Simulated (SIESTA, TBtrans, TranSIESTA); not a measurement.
## Li chain with two Li atoms in line (relaxed at zero bias, lead layers held): electron transport

How does Li chain with two Li atoms in line (relaxed at zero bias, lead layers held) carry current as the voltage rises? The current runs along the third cell vector; the first and last atoms are layers of the leads.

Program: SIESTA 5.4.2, TranSIESTA 5.4.2 and TBtrans 5.4.2. Level of theory: PBEsol, numerical atomic orbitals (DZP), PseudoDojo norm-conserving files converted to PSML; Green functions with half-infinite leads, in the first sound run; inputs show where later runs differ. Results are calculated unless marked as measured.

### Step 1. The starting structure

The cell holds 12 atoms: 12 Li. Its edges and angles: a = 9.000 Å, b = 9.000 Å, c = 35.400 Å, α = 90.0°, β = 90.0°, γ = 90.0°. Regions: left electrode layer, 3 atoms (3 Li); scattering region, 6 atoms (6 Li); right electrode layer, 3 atoms (3 Li). Vacuum lies along a and b. The structure's axis is c.

### Step 2. Relaxation with the leads held

The cell was put together by a script, and a conductance hangs on how the channel binds, so the channel relaxes first, in a cell of fixed length. The input lists the atoms that are held; the electrode layers are among them, since they must match the electrode run.

The input, RELAX.fdf:

```
SystemLabel RELAX
NumberOfAtoms 12
NumberOfSpecies 1
%block ChemicalSpeciesLabel
  1 3 Li
%endblock ChemicalSpeciesLabel
LatticeConstant 1.0 Ang
%block LatticeVectors
  9.000000 0.000000 0.000000
  0.000000 9.000000 0.000000
  0.000000 0.000000 35.400000
%endblock LatticeVectors
AtomicCoordinatesFormat Ang
%block AtomicCoordinatesAndAtomicSpecies
  4.500000 4.500000 1.475000 1
  4.500000 4.500000 4.425000 1
  4.500000 4.500000 7.375000 1
  4.500000 4.500000 10.325000 1
  4.500000 4.500000 13.275000 1
  4.500000 4.500000 16.225000 1
  4.500000 4.500000 19.175000 1
  4.500000 4.500000 22.125000 1
  4.500000 4.500000 25.075000 1
  4.500000 4.500000 28.025000 1
  4.500000 4.500000 30.975000 1
  4.500000 4.500000 33.925000 1
%endblock AtomicCoordinatesAndAtomicSpecies
XC.Functional GGA
XC.Authors PBEsol
PAO.BasisSize DZP
PAO.EnergyShift 0.01 Ry
PAO.SplitNorm 0.15
Mesh.Cutoff 300 Ry
ElectronicTemperature 800 K
Spin non-polarized
MaxSCFIterations 100
SCF.MustConverge false
SCF.DM.Tolerance 0.0002
SCF.H.Tolerance 0.002 eV
SCF.Mixer.Method Pulay
SCF.Mixer.Weight 0.1
SCF.Mixer.History 10
WriteMullikenPop 1
PAO.Polarization.NonPerturbative true
%block kgrid.MonkhorstPack
  1 0 0 0.0
  0 1 0 0.0
  0 0 3 0.0
%endblock kgrid.MonkhorstPack
MD.TypeOfRun Broyden
MD.Steps 40
MD.MaxForceTol 0.05 eV/Ang
MD.MaxDispl 0.15 Ang
Geometry.Must.Converge false
WriteForces true
WriteMDXmol true
%block Geometry.Constraints
  atom [1 -- 3]
  atom [10 -- 12]
%endblock Geometry.Constraints
```

Command:

```console
$ OMP_NUM_THREADS=1 mpirun -n 2 siesta RELAX.fdf > relax.out
```

The program printed:

```text
[set-up: chosen lines alone; mixer, timer, moment and ruler lines and repeats of a warning are left out throughout]
                           *  WELCOME TO SIESTA  *
reinit: Reading from file RELAX.fdf
reinit: System Label: RELAX
Semicore shell(s) with  2 electrons included in the valence for Li
%block PAO.Basis                 # Define Basis set
# WARNING: This information might be incomplete!
Li                    3                    # Species label, number of l-shells
 n=1   0   1                         # n, l, Nzeta
   2.452
   1.000
 n=2   0   2                         # n, l, Nzeta
   8.986      6.796
   1.000      1.000
 n=2   1   1                         # n, l, Nzeta
   8.986
   1.000
%endblock PAO.Basis
siesta: System type = bulk
initatomlists: Number of atoms, orbitals, and projectors:     12    72    96
redata: Spin configuration                          = none
redata: Mesh Cutoff                                 =   300.0000 Ry
redata: Max. number of SCF Iter                     =      100
Total number of electrons:    36.000000
siesta: k-grid: Number of k-points = 2
  [ 1 -- 3 ]
  [ 10 -- 12 ]
                        Begin Broyden opt. move =      0
Attempting to read DM from file... Failed...
InitMesh: MESH = 96 x 96 x 384 = 3538944
InitMesh: Mesh cutoff (required, used) =   300.000   314.456 Ry
[...]
iscf     Eharris(eV)        E_KS(eV)     FreeEng(eV)     dDmax    Ef(eV) dHmax(eV)
   scf:    1    -2322.083028    -2319.693434    -2319.819801  0.687673 -3.582797  0.340139
   scf:    2    -2319.693829    -2319.693632    -2319.819948  0.000819 -3.557775  0.304338
   scf:    3    -2319.695682    -2319.694667    -2319.820549  0.007158 -3.341221  0.005000
   scf:    4    -2319.694626    -2319.694646    -2319.820549  0.000070 -3.340798  0.000123
SCF Convergence by DM+H criterion
max |DM_out - DM_in|         :     0.0000698294
max |H_out - H_in|      (eV) :     0.0001231065
SCF cycle converged after 4 iterations
[...]
siesta: E_KS(eV) =            -2319.6946
[...]
Max    0.000000    constrained
[...]
outcoor: Relaxed atomic coordinates (Ang):
[...]
siesta: Final energy (eV):
siesta:  Band Struct. =   -1267.216167
siesta:       Kinetic =    1685.235835
siesta:       Hartree =    1061.536638
siesta:         Edftu =       0.000000
siesta:       Eso     =       0.000000
siesta:    Ext. field =       0.000000
siesta:         Exch. =    -483.157273
siesta:         Corr. =     -28.993617
siesta:     Bulk bias =       0.000000
siesta:   Exch.-corr. =    -512.150890
siesta:  Ion-electron =   -4412.307695
siesta:       Ion-ion =    -142.008534
siesta:       Ekinion =       0.000000
siesta: D3 dispersion =       0.000000
siesta:         Total =   -2319.694646
siesta:         Fermi =      -3.340798
[...]
WARNING: BASIS_ENTHALPY and BASIS_HARRIS_ENTHALPY files are deprecated. They will be removed in future releases.
[...]
Mulliken Atomic Populations:
Atom #   charge [q] valence [e]  Species
     1     0.000000    3.000000  Li
     2     0.000000    3.000000  Li
     3     0.000000    3.000000  Li
     4    -0.000000    3.000000  Li
     5    -0.000000    3.000000  Li
     6    -0.000000    3.000000  Li
     7    -0.000000    3.000000  Li
     8    -0.000000    3.000000  Li
     9    -0.000000    3.000000  Li
    10     0.000000    3.000000  Li
    11     0.000000    3.000000  Li
    12     0.000000    3.000000  Li
--------------------
 Total    -0.000000
[...]
Job completed
Job completed
```

It took 16 s on 2 MPI ranks of Arm Neoverse V1, shared host; peak memory 0.83 GiB.

The forces met their limit at the starting geometry, so no atom was moved.

### Step 3. Bulk run of the lead

This step: PBEsol, numerical atomic orbitals (DZP), PseudoDojo norm-conserving files converted to PSML; periodic bulk run (SIESTA 5.4.2).

System of this step: principal layer of the lead. The cell holds 3 atoms: 3 Li. Cell: a = 9.000 Å, b = 9.000 Å, c = 8.850 Å, α = 90.0°, β = 90.0°, γ = 90.0°. Vacuum lies along a and b. The structure's axis is c.

The half-infinite leads enter through self-energies, which come from the Hamiltonian of one bulk principal layer. This run also gives the lead's Fermi level, to which the junction is matched.

The input, ELEC.fdf:

```
SystemLabel ELEC
NumberOfAtoms 3
NumberOfSpecies 1
%block ChemicalSpeciesLabel
  1 3 Li
%endblock ChemicalSpeciesLabel
LatticeConstant 1.0 Ang
%block LatticeVectors
  9.000000 0.000000 0.000000
  0.000000 9.000000 0.000000
  0.000000 0.000000 8.850000
%endblock LatticeVectors
AtomicCoordinatesFormat Ang
%block AtomicCoordinatesAndAtomicSpecies
  4.500000 4.500000 1.475000 1
  4.500000 4.500000 4.425000 1
  4.500000 4.500000 7.375000 1
%endblock AtomicCoordinatesAndAtomicSpecies
XC.Functional GGA
XC.Authors PBEsol
PAO.BasisSize DZP
PAO.EnergyShift 0.01 Ry
PAO.SplitNorm 0.15
Mesh.Cutoff 300 Ry
ElectronicTemperature 300 K
Spin non-polarized
MaxSCFIterations 200
SCF.MustConverge true
SCF.DM.Tolerance 0.0001
SCF.H.Tolerance 0.001 eV
SCF.Mixer.Method Pulay
SCF.Mixer.Weight 0.1
SCF.Mixer.History 10
WriteMullikenPop 1
PAO.Polarization.NonPerturbative true
%block kgrid.MonkhorstPack
  1 0 0 0.0
  0 1 0 0.0
  0 0 34 0.0
%endblock kgrid.MonkhorstPack
Diag.ParallelOverK true
TS.HS.Save true
```

Command:

```console
$ OMP_NUM_THREADS=1 mpirun -n 2 siesta ELEC.fdf > main.lead.out
```

The program printed:

```text
[set-up: chosen lines alone; mixer, timer, moment and ruler lines and repeats of a warning are left out throughout]
                           *  WELCOME TO SIESTA  *
reinit: Reading from file ELEC.fdf
reinit: System Label: ELEC
Semicore shell(s) with  2 electrons included in the valence for Li
%block PAO.Basis                 # Define Basis set
# WARNING: This information might be incomplete!
Li                    3                    # Species label, number of l-shells
 n=1   0   1                         # n, l, Nzeta
   2.452
   1.000
 n=2   0   2                         # n, l, Nzeta
   8.986      6.796
   1.000      1.000
 n=2   1   1                         # n, l, Nzeta
   8.986
   1.000
%endblock PAO.Basis
siesta: System type = bulk
initatomlists: Number of atoms, orbitals, and projectors:      3    18    24
redata: Spin configuration                          = none
redata: Mesh Cutoff                                 =   300.0000 Ry
redata: Max. number of SCF Iter                     =      200
Total number of electrons:     9.000000
siesta: k-grid: Number of k-points = 18
Attempting to read DM from file... Failed...
InitMesh: MESH = 96 x 96 x 96 = 884736
InitMesh: Mesh cutoff (required, used) =   300.000   314.456 Ry
[...]
iscf     Eharris(eV)        E_KS(eV)     FreeEng(eV)     dDmax    Ef(eV) dHmax(eV)
   scf:    1     -580.548537     -579.937220     -579.941580  0.686661 -3.587152  0.337617
   scf:    2     -579.937295     -579.937258     -579.941616  0.000808 -3.562269  0.302096
   scf:    3     -579.937575     -579.937418     -579.941762  0.007061 -3.346841  0.004947
   scf:    4     -579.937417     -579.937418     -579.941762  0.000068 -3.346415  0.000105
SCF Convergence by DM+H criterion
max |DM_out - DM_in|         :     0.0000679596
max |H_out - H_in|      (eV) :     0.0001052549
SCF cycle converged after 4 iterations
[...]
siesta: E_KS(eV) =             -579.9374
[...]
Max    0.000000    constrained
[...]
siesta: Final energy (eV):
siesta:  Band Struct. =    -316.835371
siesta:       Kinetic =     421.299823
siesta:       Hartree =     265.366104
siesta:         Edftu =       0.000000
siesta:       Eso     =       0.000000
siesta:    Ext. field =       0.000000
siesta:         Exch. =    -120.787728
siesta:         Corr. =      -7.248479
siesta:     Bulk bias =       0.000000
siesta:   Exch.-corr. =    -128.036207
siesta:  Ion-electron =   -1103.065004
siesta:       Ion-ion =     -35.502134
siesta:       Ekinion =       0.000000
siesta: D3 dispersion =       0.000000
siesta:         Total =    -579.937418
siesta:         Fermi =      -3.346415
[...]
WARNING: BASIS_ENTHALPY and BASIS_HARRIS_ENTHALPY files are deprecated. They will be removed in future releases.
[...]
Mulliken Atomic Populations:
Atom #   charge [q] valence [e]  Species
     1     0.000000    3.000000  Li
     2     0.000000    3.000000  Li
     3    -0.000000    3.000000  Li
--------------------
 Total    -0.000000
[...]
Job completed
Job completed
```

Run time: 4.7 s. Hardware: 2 MPI ranks; peak memory 0.45 GiB.

Numbers from this step:

```yaml
free_energy: -579.9418 eV
fermi_energy: -3.346 eV
orbitals: 18
largest_coupling_past_the_next_principal_layer: 0 eV
```

SIESTA lists orbital radii in bohr. The longest on the lead's atoms, 8.99 bohr, is 4.76 Å, so two such orbitals overlap up to 9.51 Å; the nearest atoms of layers two apart are 11.80 Å apart. The projectors of the pseudopotentials let the Hamiltonian reach a little farther than the overlap.

The open system couples each principal layer to its neighbours alone. The stored Hamiltonian has no element past the next layer.

### Step 4. The junction at zero bias

This step: PBEsol, numerical atomic orbitals (DZP), PseudoDojo norm-conserving files converted to PSML; open system by non-equilibrium Green functions (TranSIESTA 5.4.2).

System of this step: Li chain with two Li atoms in line. The cell holds 12 atoms: 12 Li. Cell: a = 9.000 Å, b = 9.000 Å, c = 35.400 Å, α = 90.0°, β = 90.0°, γ = 90.0°. Regions: left electrode layer, 3 atoms (3 Li); scattering region, 6 atoms (6 Li); right electrode layer, 3 atoms (3 Li). Vacuum lies along a and b. The structure's axis is c.

Now the junction itself. A periodic cycle gives a start, then the density is found from Green functions with open boundaries, summed on a complex contour that starts below the deepest valence shell.

The input, DEV.fdf:

```
SystemLabel DEV
NumberOfAtoms 12
NumberOfSpecies 1
%block ChemicalSpeciesLabel
  1 3 Li
%endblock ChemicalSpeciesLabel
LatticeConstant 1.0 Ang
%block LatticeVectors
  9.000000 0.000000 0.000000
  0.000000 9.000000 0.000000
  0.000000 0.000000 35.400000
%endblock LatticeVectors
AtomicCoordinatesFormat Ang
%block AtomicCoordinatesAndAtomicSpecies
  4.500000 4.500000 1.475000 1
  4.500000 4.500000 4.425000 1
  4.500000 4.500000 7.375000 1
  4.500000 4.500000 10.325000 1
  4.500000 4.500000 13.275000 1
  4.500000 4.500000 16.225000 1
  4.500000 4.500000 19.175000 1
  4.500000 4.500000 22.125000 1
  4.500000 4.500000 25.075000 1
  4.500000 4.500000 28.025000 1
  4.500000 4.500000 30.975000 1
  4.500000 4.500000 33.925000 1
%endblock AtomicCoordinatesAndAtomicSpecies
XC.Functional GGA
XC.Authors PBEsol
PAO.BasisSize DZP
PAO.EnergyShift 0.01 Ry
PAO.SplitNorm 0.15
Mesh.Cutoff 300 Ry
ElectronicTemperature 300 K
Spin non-polarized
MaxSCFIterations 200
SCF.MustConverge true
SCF.DM.Tolerance 0.002
SCF.H.Tolerance 0.03 eV
TS.SCF.DM.Tolerance 0.0001
TS.SCF.H.Tolerance 2.205e-04 Ry
SCF.Mixer.Method Pulay
SCF.Mixer.Weight 0.1
SCF.Mixer.History 10
WriteMullikenPop 1
PAO.Polarization.NonPerturbative true
%block kgrid.MonkhorstPack
  1 0 0 0.0
  0 1 0 0.0
  0 0 5 0.0
%endblock kgrid.MonkhorstPack
%block TS.Elecs
  Left
  Right
%endblock TS.Elecs
%block TS.Elec.Left
  HS ELEC.TSHS
  chemical-potential Left
  semi-inf-direction -A3
  electrode-position 1
  bulk true
  Eta 0.0001 eV
  Out-of-core true
  tbt.Out-of-core false
%endblock TS.Elec.Left
%block TS.Elec.Right
  HS ELEC.TSHS
  chemical-potential Right
  semi-inf-direction +A3
  electrode-position end -1
  bulk true
  Eta 0.0001 eV
  Out-of-core true
  tbt.Out-of-core false
%endblock TS.Elec.Right
%block TS.ChemPots
  Left
  Right
%endblock TS.ChemPots
%block TS.ChemPot.Left
  mu V/2
  contour.eq
    begin
      C-Left
      T-Left
    end
%endblock TS.ChemPot.Left
%block TS.Contour.C-Left
  part circle
  from -70.0 eV + V/2 to -10 kT + V/2
  points 40
  method g-legendre
%endblock TS.Contour.C-Left
%block TS.Contour.T-Left
  part tail
  from prev to inf
  points 10
  method g-fermi
%endblock TS.Contour.T-Left
%block TS.ChemPot.Right
  mu -V/2
  contour.eq
    begin
      C-Right
      T-Right
    end
%endblock TS.ChemPot.Right
%block TS.Contour.C-Right
  part circle
  from -70.0 eV - V/2 to -10 kT - V/2
  points 40
  method g-legendre
%endblock TS.Contour.C-Right
%block TS.Contour.T-Right
  part tail
  from prev to inf
  points 10
  method g-fermi
%endblock TS.Contour.T-Right
TS.Elecs.Neglect.Principal true
TS.Contours.Eq.Pole 2.5 eV
%block TS.Contours.nEq
  neq
%endblock TS.Contours.nEq
%block TS.Contour.nEq.neq
  part line
  from -|V|/2 - 5 kT to |V|/2 + 5 kT
  delta 0.02 eV
  method mid-rule
%endblock TS.Contour.nEq.neq
SaveElectrostaticPotential true
DM.UseSaveDM true
SolutionMethod transiesta
TS.Voltage 0 eV
TS.SCF.dQ.Converge false
TS.Contours.nEq.Eta 0.005 eV
```

Command:

```console
$ OMP_NUM_THREADS=1 mpirun -n 2 siesta DEV.fdf > main.scf0.out
```

The program printed:

```text
[set-up: chosen lines alone; mixer, timer, moment and ruler lines and repeats of a warning are left out throughout]
                           *  WELCOME TO SIESTA  *
reinit: Reading from file DEV.fdf
reinit: System Label: DEV
Semicore shell(s) with  2 electrons included in the valence for Li
# WARNING: This information might be incomplete!
siesta: System type = bulk
initatomlists: Number of atoms, orbitals, and projectors:     12    72    96
redata: Spin configuration                          = none
redata: Mesh Cutoff                                 =   300.0000 Ry
redata: Max. number of SCF Iter                     =      200
Total number of electrons:    36.000000
siesta: k-grid: Number of k-points = 3
ts: Voltage                                         =    0.0000 Volts
ts: Electronic temperature                          =  300.000000 K
ts: Solution method                                 =    BTD
ts:           >> Electrodes <<
ts: >> Left
ts:   Semi-infinite direction for electrode         = negative wrt. E3
ts:   Chemical shift                                =    0.000000 eV
ts:   Electronic temperature                        =  300.000000 K
ts:   Bulk H, S in electrode region                 =    T
ts: >> Right
ts:   Semi-infinite direction for electrode         = positive wrt. E3
ts:   Chemical shift                                =    0.000000 eV
ts:   Electronic temperature                        =  300.000000 K
ts:   Bulk H, S in electrode region                 =    T
ts:            >> Residual contour <<
ts:    Number of poles                              =   16
ts:          >> Equilibrium contour <<
 Left principal cell is perfect!
 Right principal cell is perfect!
Attempting to read DM, EDM from TSDE file... Failed...
Attempting to read DM from file... Failed...
transiesta: Initialization run using siesta
InitMesh: MESH = 96 x 96 x 384 = 3538944
InitMesh: Mesh cutoff (required, used) =   300.000   314.456 Ry
[...]
iscf     Eharris(eV)        E_KS(eV)     FreeEng(eV)     dDmax    Ef(eV) dHmax(eV)
   scf:    1    -2322.191376    -2319.747498    -2319.766050  0.686686 -3.587398  0.317384
   scf:    2    -2319.747794    -2319.747646    -2319.766193  0.000808 -3.564541  0.283905
   scf:    3    -2319.748886    -2319.748276    -2319.766778  0.007048 -3.367135  0.004774
   scf:    4    -2319.748272    -2319.748274    -2319.766778  0.000061 -3.366737  0.000108
SCF Convergence by DM+H criterion
max |DM_out - DM_in|         :     0.0000612451
max |H_out - H_in|      (eV) :     0.0001083946
SCF cycle converged after 4 iterations
[...]
*  WELCOME TO TRANSIESTA  *
[...]
transiesta: Charge distribution, target =     36.00000
Total charge                  [Q]  :     36.00000
Device                        [D]  :     17.48259
Left                          [E1] :     8.48259
Left                 / device [C1] :     0.51741
Right                         [E2] :     8.48259
Right                / device [C2] :     0.51741
Other                         [O]  :      0.51741
Excess charge                [dQ]  : -7.10543E-15
ts-q:         D        E1        C1        E2        C2         dQ
ts-q:    17.481     8.483     0.517     8.483     0.517 -0.136E-02
[...]
iscf     Eharris(eV)        E_KS(eV)     FreeEng(eV)     dDmax    Ef(eV) dHmax(eV)
ts-scf:    1    -2420.293010    -2420.297078    -2420.297078  0.000108 -3.366737  0.006179
ts-q:    17.484     8.483     0.517     8.483     0.517  0.103E-02
ts-scf:    2    -2420.313702    -2420.305372    -2420.305372  0.000172 -3.366737  0.006974
ts-q:    17.482     8.483     0.517     8.483     0.517 -0.151E-03
ts-scf:    3    -2420.297219    -2420.301308    -2420.301308  0.000073 -3.366737  0.000257
SCF Convergence by DM+H criterion
max |DM_out - DM_in|         :     0.0000729114
max |H_out - H_in|      (eV) :     0.0002570352
     Q(TS) - Q(dev)          :    -0.0001512314
SCF cycle converged after 3 iterations
[...]
siesta: E_KS(eV) =            -2319.7485
[...]
Max    0.000077    constrained
[...]
Max    0.000056    constrained
[...]
transiesta: Charge distribution, target =     36.00000
Total charge                  [Q]  :     35.99985
Device                        [D]  :     17.48245
Left                          [E1] :     8.48259
Left                 / device [C1] :     0.51740
Right                         [E2] :     8.48259
Right                / device [C2] :     0.51740
Other                         [O]  :      0.51741
Excess charge                [dQ]  : -1.51231E-04
[...]
siesta: Final energy (eV):
siesta:  Band Struct. =   -1268.073513
siesta:       Kinetic =    1685.198887
siesta:       Hartree =    1060.730966
siesta:         Edftu =       0.000000
siesta:       Eso     =       0.000000
siesta:    Ext. field =       0.000000
siesta:         Exch. =    -483.150336
siesta:         Corr. =     -28.993790
siesta:     Bulk bias =       0.000000
siesta:   Exch.-corr. =    -512.144126
siesta:  Ion-electron =   -4411.525661
siesta:       Ion-ion =    -142.008534
siesta:       Ekinion =       0.000000
siesta: D3 dispersion =       0.000000
siesta:         Total =   -2319.748467
ts:         E-dN  =       0.000000
ts:     Band Stru =    -635.893796
ts:       Kinetic =     843.123964
ts:      Ion-elec =   -3670.003579
ts:         Total =   -2420.301308
siesta:         Fermi =      -3.366737
[...]
WARNING: BASIS_ENTHALPY and BASIS_HARRIS_ENTHALPY files are deprecated. They will be removed in future releases.
[...]
Mulliken Atomic Populations:
Atom #   charge [q] valence [e]  Species
     1    -0.000000    3.000000  Li
     2    -0.000001    3.000001  Li
     3     0.000004    2.999996  Li
     4     0.000052    2.999948  Li
     5     0.000010    2.999990  Li
     6     0.000010    2.999990  Li
     7     0.000010    2.999990  Li
     8     0.000010    2.999990  Li
     9     0.000052    2.999948  Li
    10     0.000004    2.999996  Li
    11    -0.000001    3.000001  Li
    12    -0.000000    3.000000  Li
--------------------
 Total     0.000151
dhscf: Vacuum level (max, mean) =   -0.094034   -0.095818 eV
[...]
Job completed
Job completed
```

The job ended after 24 s (2 MPI ranks; peak memory 0.83 GiB).

This step gave:

| Property | Result |
| --- | --- |
| orbitals | 72 |
| excess charge of the open region | -1.51e-4 e |

The open region is not held to a fixed charge; it ends 1.5e-4 electron under neutrality, which is small.

[end of part 1 of 3]

[Logs are printed without paths, hosts, clocks, repeated set-up lines and the standing remarks that a program may print on its own settings, such as how far it seeks lower states.]

[Hosts, paths, dates, database ids (printed as entryN), source tags and the programs' standing remarks are cut or masked in the printed files.]

[The hand estimate by Mott's formula is printed only where it lies within 25 % of the full integral.]
